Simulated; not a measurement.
Entries from a set of simulations; values are calculated unless marked as measured.

```cif
data_irpd22
_symmetry_space_group_name_H-M 'P 1'
_symmetry_Int_Tables_number 1
_cell_length_a 2.7505
_cell_length_b 2.7505
_cell_length_c 68.4155
_cell_angle_alpha 90.000
_cell_angle_beta 90.000
_cell_angle_gamma 120.000
_cell_volume 448.24
loop_
_atom_site_label
_atom_site_type_symbol
_atom_site_fract_x
_atom_site_fract_y
_atom_site_fract_z
_atom_site_occupancy
Pd1 Pd 0.00000 0.00000 0.10232 1
Pd2 Pd 0.33333 0.66667 0.13514 1
Pd3 Pd 0.66667 0.33333 0.16797 1
Pd4 Pd 0.00000 0.00000 0.20079 1
Pd5 Pd 0.33333 0.66667 0.23362 1
Pd6 Pd 0.66667 0.33333 0.26644 1
Pd7 Pd 0.00000 0.00000 0.29927 1
Pd8 Pd 0.33333 0.66667 0.33209 1
Pd9 Pd 0.66667 0.33333 0.36492 1
Pd10 Pd 0.00000 0.00000 0.39775 1
Pd11 Pd 0.33333 0.66667 0.43057 1
Ir12 Ir 0.66667 0.33333 0.50365 1
Pd13 Pd 0.00000 0.00000 0.56943 1
Pd14 Pd 0.33333 0.66667 0.60225 1
Pd15 Pd 0.66667 0.33333 0.63508 1
Pd16 Pd 0.00000 0.00000 0.66791 1
Pd17 Pd 0.33333 0.66667 0.70073 1
Pd18 Pd 0.66667 0.33333 0.73356 1
Pd19 Pd 0.00000 0.00000 0.76638 1
Pd20 Pd 0.33333 0.66667 0.79921 1
Pd21 Pd 0.66667 0.33333 0.83203 1
Pd22 Pd 0.00000 0.00000 0.86486 1
Pd23 Pd 0.33333 0.66667 0.89768 1
_calc_subject 'I(V) of Pd(111) / 5.0 Å / 1 layer Ir(111) / 4.5 Å / Pd(111)'
_calc_method 'plane-wave DFT, PBE, PAW files; density and current solved under bias between two reservoirs (Landauer), atoms on ideal sites; PAW set soft_1'
_calc_program 'unnamed code'
_calc_settings_of_one_run 'cutoff 420 eV, 8×8×1 k-mesh, Fermi-Dirac occupations, smearing width 0.1 eV, lead face Pd(111), film Ir(111), film layers 1, gap left 5 Å, gap right 4.5 Å, PAW set soft 1'
_calc_cost '2 runs, 11 min in all on 4 threads of Intel Xeon Platinum 8375C at 2.90GHz (Ice Lake), shared host (the runs of this entry)'
_calc_notes 'The program’s warnings: xc potential rough in thin density. On every other k-point the current without the probe differs by up to 25 % (at 0.5 V), so the mesh isn’t converged. Spin-orbit coupling is left out, which matters for Ir.'
_calc_conductance_at_0_v_with_the_probe '1.7e13 S/m²'
_calc_current_density_at_0p5_v_with_the_probe '1.13e13 A/m²'
_calc_voltage_drop_at_0p5_v_with_the_probe '0.496 V'
```

[Logs are printed without paths, hosts, clocks, repeated set-up lines and the standing remarks that a program may print on its own settings, such as how far it seeks lower states.]

[Hosts, paths, dates, database ids (printed as entryN), source tags and the programs' standing remarks are cut or masked in the printed files.]
